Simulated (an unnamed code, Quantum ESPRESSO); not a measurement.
**CsH (Fm-3m): third-order response**

Which lines does CsH (Fm-3m) show in Raman and infrared spectra?

Method: DFT LDA, scalar-relativistic, plane waves, PseudoDojo norm-conserving pseudopotentials, in Quantum ESPRESSO 8.0 development, patched.

The database entry behind the starting cell differs from later determinations by our own check (0.1 to 0.3 % short, probably kX units), so it need not match the best structure at ambient conditions.

## Step 1: Set-up

It takes space group Fm-3m (No. 225, cubic). The conventional cell has a = 6.376 Å, b = 6.376 Å, c = 6.376 Å, α = 90.00°, β = 90.00°, γ = 90.00°. Nearest to Cs lie 6 H at 3.19 Å. Nearest to H lie 6 Cs at 3.19 Å. Farther neighbours are not listed.

As a file:

```cif
data_structure
_symmetry_space_group_name_H-M 'P 1'
_symmetry_Int_Tables_number 1
_cell_length_a 4.5085
_cell_length_b 4.5085
_cell_length_c 4.5085
_cell_angle_alpha 60.000
_cell_angle_beta 60.000
_cell_angle_gamma 60.000
_cell_volume 64.80
loop_
_atom_site_label
_atom_site_type_symbol
_atom_site_fract_x
_atom_site_fract_y
_atom_site_fract_z
_atom_site_occupancy
Cs1 Cs 0.00000 0.00000 0.00000 1
H2 H 0.50000 0.50000 0.50000 1
```

## Step 2: A first look

A cheap run with smearing and empty bands tells whether the crystal has a gap, which decides between fixed occupations and smearing later on.

Input file probe.in:

```
&control
   calculation = 'scf'
   prefix = 'x'
   outdir = './tmp'
   pseudo_dir = './pseudo'
   tprnfor = .true.
   tstress = .true.
   verbosity = 'high'
/
&system
   ibrav = 2
   celldm(1) = 12.04889377
   nat = 2
   ntyp = 2
   ecutwfc = 74.0
   occupations = 'smearing'
   smearing = 'gaussian'
   degauss = 0.01
/
&electrons
   conv_thr = 1.0d-07
   mixing_beta = 0.7
   electron_maxstep = 100
/
ATOMIC_SPECIES
 Cs    132.9055  Cs.upf
 H       1.0080  H.upf
ATOMIC_POSITIONS crystal
 Cs     0.000000000   0.000000000   0.000000000
 H      0.500000000   0.500000000   0.500000000
K_POINTS automatic
 6 6 6 0 0 0
```

The run is started by

```bash
$ OMP_NUM_THREADS=1 mpirun -n 2 pw.x -nk 2 -in probe.in > probe.out
```

The log of the run:

```text
[banners, grids, parts of the stress and lines that vanish by symmetry left out]
Program PWSCF v.8.0dev
     bravais-lattice index     =            2
     lattice parameter (alat)  =      12.0489  a.u.
[...]
kinetic-energy cutoff     =      74.0000  Ry
     charge density cutoff     =     296.0000  Ry
     scf convergence threshold =      1.0E-07
[...]
Exchange-correlation= SLA-PW-NOGX-NOGC
                           (   1   4   0   0   0   0   0)
[...]
48 Sym. Ops., with inversion, found
[...]
(     0          1          0      )
                  (     0          0          1      )
[...]
(  0.0000000  1.0000000  0.0000000 )
                  (  0.0000000  0.0000000  1.0000000 )
[...]
(     1          0         -1      )
                  (     0          0         -1      )
[...]
(     0          1         -1      )
                  (     0          1          0      )
[...]
( -1.0000000  0.0000000  0.0000000 )
                  (  0.0000000  1.0000000  0.0000000 )
[...]
number of k points=    16  Gaussian smearing, width (Ry)=  0.0100
[...]
c_bands: 1 eigenvalues not converged on the other pools
[...]
End of self-consistent calculation
[...]
the Fermi energy is     4.0661 ev
!    total energy              =     -48.05399147 Ry
[...]
convergence has been achieved in   6 iterations
[...]
atom    1 type  1   force =     0.00000000    0.00000000    0.00000000
     atom    2 type  2   force =     0.00000000    0.00000000    0.00000000
[...]
Total force =     0.000000     Total SCF correction =     0.000000
[...]
total   stress  (Ry/bohr**3)                   (kbar)     P=      -12.76
[...]
XML data file, charge density, pseudopotentials, collected wavefunctions

   JOB DONE.
```

The job ended after 6.3 s (2 MPI ranks of Intel Xeon Platinum 8488C (Sapphire Rapids), shared host; 11 s of CPU time).

Numbers from this step:

- volume per atom: 32.40 Å³
- pressure: -1.276 GPa
- gap on the k-mesh: 1.956 eV

A gap of 2.0 eV opens on this mesh, so the crystal is taken as an insulator; the start stands at -1.3 GPa.

## Step 3: Relaxing the cell and atoms

The relaxation runs at a cutoff a fifth above that of the response, since stress converges more slowly with the basis than frequencies do. Forces and stress are brought to rest with tight thresholds.

Input file relax.in:

```
&control
   calculation = 'vc-relax'
   prefix = 'x'
   outdir = './tmp'
   pseudo_dir = './pseudo'
   tprnfor = .true.
   tstress = .true.
   forc_conv_thr = 2.0d-05
   etot_conv_thr = 1.0d-07
   nstep = 40
/
&system
   ibrav = 2
   celldm(1) = 12.04889377
   nat = 2
   ntyp = 2
   ecutwfc = 89
   occupations = 'fixed'
   nbnd = 7
/
&electrons
   conv_thr = 1.0d-11
   mixing_beta = 0.7
   electron_maxstep = 100
/
&ions
/
&cell
   press_conv_thr = 0.2
/
ATOMIC_SPECIES
 Cs    132.9055  Cs.upf
 H       1.0080  H.upf
ATOMIC_POSITIONS crystal
 Cs     0.000000000   0.000000000   0.000000000
 H      0.500000000   0.500000000   0.500000000
K_POINTS automatic
 6 6 6 0 0 0
```

The run is started by

```bash
$ OMP_NUM_THREADS=1 mpirun -n 2 pw.x -nk 2 -in relax.in > relax.out
```

The log of the run:

```text
[banners, grids, parts of the stress and lines that vanish by symmetry left out]
[banner, memory and clock lines left out]
Program PWSCF v.8.0dev

[...]
kinetic-energy cutoff     =      89.0000  Ry
     charge density cutoff     =     356.0000  Ry
     scf convergence threshold =      1.0E-11
[...]
energy convergence thresh.=      1.0E-07
     force convergence thresh. =      2.0E-05
     press convergence thresh. =      2.0E-01
     Exchange-correlation= SLA-PW-NOGX-NOGC
                           (   1   4   0   0   0   0   0)
[...]
48 Sym. Ops., with inversion, found
[...]
number of k points=    16
[...]
End of self-consistent calculation
[...]
highest occupied, lowest unoccupied level (ev):     3.1190    5.0755
!    total energy              =     -48.05400214 Ry
[...]
convergence has been achieved in  10 iterations
[...]
atom    1 type  1   force =     0.00000000    0.00000000   -0.00000000
     atom    2 type  2   force =     0.00000000    0.00000000    0.00000000
     Total force =     0.000000     Total SCF correction =     0.000000
[...]
total   stress  (Ry/bohr**3)                   (kbar)     P=      -12.63
[...]
number of bfgs steps    =   0
[...]
CELL_PARAMETERS (alat= 12.04889377)
[...]
ATOMIC_POSITIONS (crystal)
Cs              -0.0000000000        0.0000000000        0.0000000000
H                0.5000000000        0.5000000000        0.5000000000
[...]
New effective cutoffs (rho, wfc):  356.95   89.37
[...]
End of self-consistent calculation
[...]
highest occupied, lowest unoccupied level (ev):     3.1704    5.1187
!    total energy              =     -48.05423902 Ry
[...]
convergence has been achieved in   4 iterations
[...]
atom    1 type  1   force =     0.00000000    0.00000000   -0.00000000
     atom    2 type  2   force =    -0.00000000   -0.00000000    0.00000000
     Total force =     0.000000     Total SCF correction =     0.000000
[...]
total   stress  (Ry/bohr**3)                   (kbar)     P=      -12.17
[...]
number of bfgs steps    =   1
[...]
WARNING: bfgs curvature condition failed, Theta= 0.834
[...]
CELL_PARAMETERS (alat= 12.04889377)
[...]
ATOMIC_POSITIONS (crystal)
Cs              -0.0000000000       -0.0000000000        0.0000000000
H                0.5000000000        0.5000000000        0.5000000000
[...]
New effective cutoffs (rho, wfc):  359.26   89.95
[...]
End of self-consistent calculation
[...]
highest occupied, lowest unoccupied level (ev):     3.2486    5.1842
!    total energy              =     -48.05457588 Ry
[...]
convergence has been achieved in   7 iterations
[...]
atom    1 type  1   force =     0.00000000   -0.00000000    0.00000000
     atom    2 type  2   force =     0.00000000    0.00000000    0.00000000
     Total force =     0.000000     Total SCF correction =     0.000000
[...]
total   stress  (Ry/bohr**3)                   (kbar)     P=      -11.46
[...]
number of bfgs steps    =   2
[...]
CELL_PARAMETERS (alat= 12.04889377)
[...]
ATOMIC_POSITIONS (crystal)
[...]
New effective cutoffs (rho, wfc):  362.78   90.83
[...]
End of self-consistent calculation
[...]
highest occupied, lowest unoccupied level (ev):     3.8428    5.6765
!    total energy              =     -48.05627880 Ry
[...]
convergence has been achieved in   9 iterations
[...]
atom    1 type  1   force =    -0.00000000   -0.00000000   -0.00000000
     atom    2 type  2   force =     0.00000000    0.00000000    0.00000000
     Total force =     0.000000     Total SCF correction =     0.000000
[...]
total   stress  (Ry/bohr**3)                   (kbar)     P=       -5.40
[...]
number of bfgs steps    =   5
[...]
New effective cutoffs (rho, wfc):  389.38   97.49
[...]
highest occupied, lowest unoccupied level (ev):     4.3071    6.0560
!    total energy              =     -48.05664782 Ry
[...]
convergence has been achieved in   7 iterations
[...]
atom    1 type  1   force =     0.00000000    0.00000000    0.00000000
     atom    2 type  2   force =    -0.00000000   -0.00000000   -0.00000000
     Total force =     0.000000     Total SCF correction =     0.000000
[...]
total   stress  (Ry/bohr**3)                   (kbar)     P=        0.16
[...]
number of bfgs steps    =   6
[...]
New effective cutoffs (rho, wfc):  389.02   97.39
[...]
highest occupied, lowest unoccupied level (ev):     4.2939    6.0453
!    total energy              =     -48.05664809 Ry
[...]
convergence has been achieved in   6 iterations
[...]
atom    1 type  1   force =    -0.00000000   -0.00000000   -0.00000000
     atom    2 type  2   force =     0.00000000    0.00000000    0.00000000
     Total force =     0.000000     Total SCF correction =     0.000000
[...]
total   stress  (Ry/bohr**3)                   (kbar)     P=       -0.01
[...]
number of bfgs steps    =   7
[...]
CELL_PARAMETERS (alat= 12.04889377)
[...]
ATOMIC_POSITIONS (crystal)
[...]
New effective cutoffs (rho, wfc):  389.04   97.40
[...]
End of self-consistent calculation
[...]
highest occupied, lowest unoccupied level (ev):     4.2948    6.0460
!    total energy              =     -48.05664809 Ry
[...]
convergence has been achieved in   3 iterations
[...]
atom    1 type  1   force =    -0.00000000    0.00000000   -0.00000000
     atom    2 type  2   force =     0.00000000    0.00000000    0.00000000
     Total force =     0.000000     Total SCF correction =     0.000000
[...]
total   stress  (Ry/bohr**3)                   (kbar)     P=        0.00
[...]
bfgs converged in   9 scf cycles and   8 bfgs steps
[...]
End of BFGS Geometry Optimization
     Final enthalpy           =     -48.0566480899 Ry
     File ./tmp/x.bfgs deleted, as requested
[...]
CELL_PARAMETERS (alat= 12.04889377)
[...]
ATOMIC_POSITIONS (crystal)
Cs               0.0000000000       -0.0000000000       -0.0000000000
H                0.5000000000        0.5000000000        0.5000000000
[...]
Final scf calculation at the relaxed structure.
[...]
kinetic-energy cutoff     =      89.0000  Ry
     charge density cutoff     =     356.0000  Ry
     scf convergence threshold =      1.0E-13
[...]
press convergence thresh. =      2.0E-01
     Exchange-correlation= SLA-PW-NOGX-NOGC
                           (   1   4   0   0   0   0   0)
[...]
48 Sym. Ops., with inversion, found
[...]
number of k points=    16
[...]
End of self-consistent calculation
[...]
highest occupied, lowest unoccupied level (ev):     4.2948    6.0460
!    total energy              =     -48.05664633 Ry
[...]
convergence has been achieved in  14 iterations
[...]
atom    1 type  1   force =     0.00000000    0.00000000   -0.00000000
     atom    2 type  2   force =    -0.00000000   -0.00000000    0.00000000
     Total force =     0.000000     Total SCF correction =     0.000000
[...]
total   stress  (Ry/bohr**3)                   (kbar)     P=        0.01
[...]
XML data file, charge density, pseudopotentials, collected wavefunctions
```

Wall time 56 s (2 MPI ranks).

The steps of the relaxation:

| step | energy less that of the first step (eV) | largest force (eV/Å) | pressure (GPa) | volume (Å³) |
| --- | --- | --- | --- | --- |
| 1 | 0.0000 | 0.0000 | -1.26 | 64.80 |
| 2 | -0.0032 | 0.0000 | -1.22 | 64.39 |
| 3 | -0.0078 | 0.0000 | -1.15 | 63.76 |
| 4 | -0.0141 | 0.0000 | -1.03 | 62.84 |
| 5 | -0.0222 | 0.0000 | -0.85 | 61.47 |
| 6 | -0.0310 | 0.0000 | -0.54 | 59.45 |
| 7 | -0.0360 | 0.0000 | 0.02 | 56.51 |
| 8 | -0.0360 | 0.0000 | 0.00 | 56.59 |
| 9 | -0.0360 | 0.0000 | 0.00 | 56.59 |
| 10 | -0.0360 | 0.0000 | 0.00 | 56.59 |

| conventional cell, symmetrised | before | after | change |
| --- | --- | --- | --- |
| a (Å) | 6.376 | 6.094 | -4.4 % |
| b (Å) | 6.376 | 6.094 | -4.4 % |
| c (Å) | 6.376 | 6.094 | -4.4 % |
| volume (Å³/atom) | 32.40 | 28.29 | -12.7 % |

Final coordinates:

```
Cs H
1.0
    -3.04714    0.00000    3.04714
     0.00000    3.04714    3.04714
    -3.04714    3.04714    0.00000
Cs H
1 1
Direct
  0.00000 0.00000 0.00000
  0.50000 0.50000 0.50000
```

The last row of the table of steps is pw.x's closing run on a basis chosen anew for the final cell, so its energy can jump.

Read from the output:

- volume per atom: 28.29 Å³
- pressure: 0.001 GPa
- gap on the k-mesh: 1.751 eV

The volume changes by -12.7 % from the cell with which this run began.

## Step 4: Ground state

The response is built on this ground state, so it is converged far tighter than an energy would need. With a gap, occupations are fixed, which also allows the response to an electric field.

Input file scf.in:

```
&control
   calculation = 'scf'
   prefix = 'x'
   outdir = './tmp'
   pseudo_dir = './pseudo'
   tprnfor = .true.
   tstress = .true.
/
&system
   ibrav = 2
   celldm(1) = 11.5165061
   nat = 2
   ntyp = 2
   ecutwfc = 74.0
   occupations = 'fixed'
   nbnd = 7
/
&electrons
   conv_thr = 1.0d-12
   mixing_beta = 0.7
   electron_maxstep = 100
/
ATOMIC_SPECIES
 Cs    132.9055  Cs.upf
 H       1.0080  H.upf
ATOMIC_POSITIONS crystal
 Cs     0.000000000   0.000000000   0.000000000
 H      0.500000000   0.500000000   0.500000000
K_POINTS automatic
 6 6 6 0 0 0
```

The run is started by

```bash
$ OMP_NUM_THREADS=1 mpirun -n 2 pw.x -nk 2 -in scf.in > scf.out
```

The log of the run:

```text
[banners, grids, parts of the stress and lines that vanish by symmetry left out]
[banner, memory and clock lines left out]
Program PWSCF v.8.0dev

[...]
kinetic-energy cutoff     =      74.0000  Ry
     charge density cutoff     =     296.0000  Ry
     scf convergence threshold =      1.0E-12
[...]
Exchange-correlation= SLA-PW-NOGX-NOGC
                           (   1   4   0   0   0   0   0)
[...]
48 Sym. Ops., with inversion, found
[...]
number of k points=    16
[...]
End of self-consistent calculation
[...]
highest occupied, lowest unoccupied level (ev):     4.2948    6.0460
!    total energy              =     -48.05663545 Ry
[...]
convergence has been achieved in   9 iterations
[...]
atom    1 type  1   force =     0.00000000    0.00000000    0.00000000
     atom    2 type  2   force =     0.00000000    0.00000000    0.00000000
     Total force =     0.000000     Total SCF correction =     0.000000
[...]
total   stress  (Ry/bohr**3)                   (kbar)     P=       -0.04
[...]
XML data file, charge density, pseudopotentials, collected wavefunctions
```

The job ended after 5.8 s (2 MPI ranks; 10 s of CPU time).

Numbers from this step:

```
pressure : -0.004 GPa
```

The cell stands at -0.004 GPa, close enough for phonons.

(Continued in part 2 of 3.)

[Host names and launcher messages were left out of these logs when they were recorded.]

[Logs are printed without paths, hosts, clocks, repeated set-up lines and the standing remarks that a program may print on its own settings, such as how far it seeks lower states.]

[Hosts, paths, dates, database ids (printed as entryN), source tags and the programs' standing remarks are cut or masked in the printed files.]
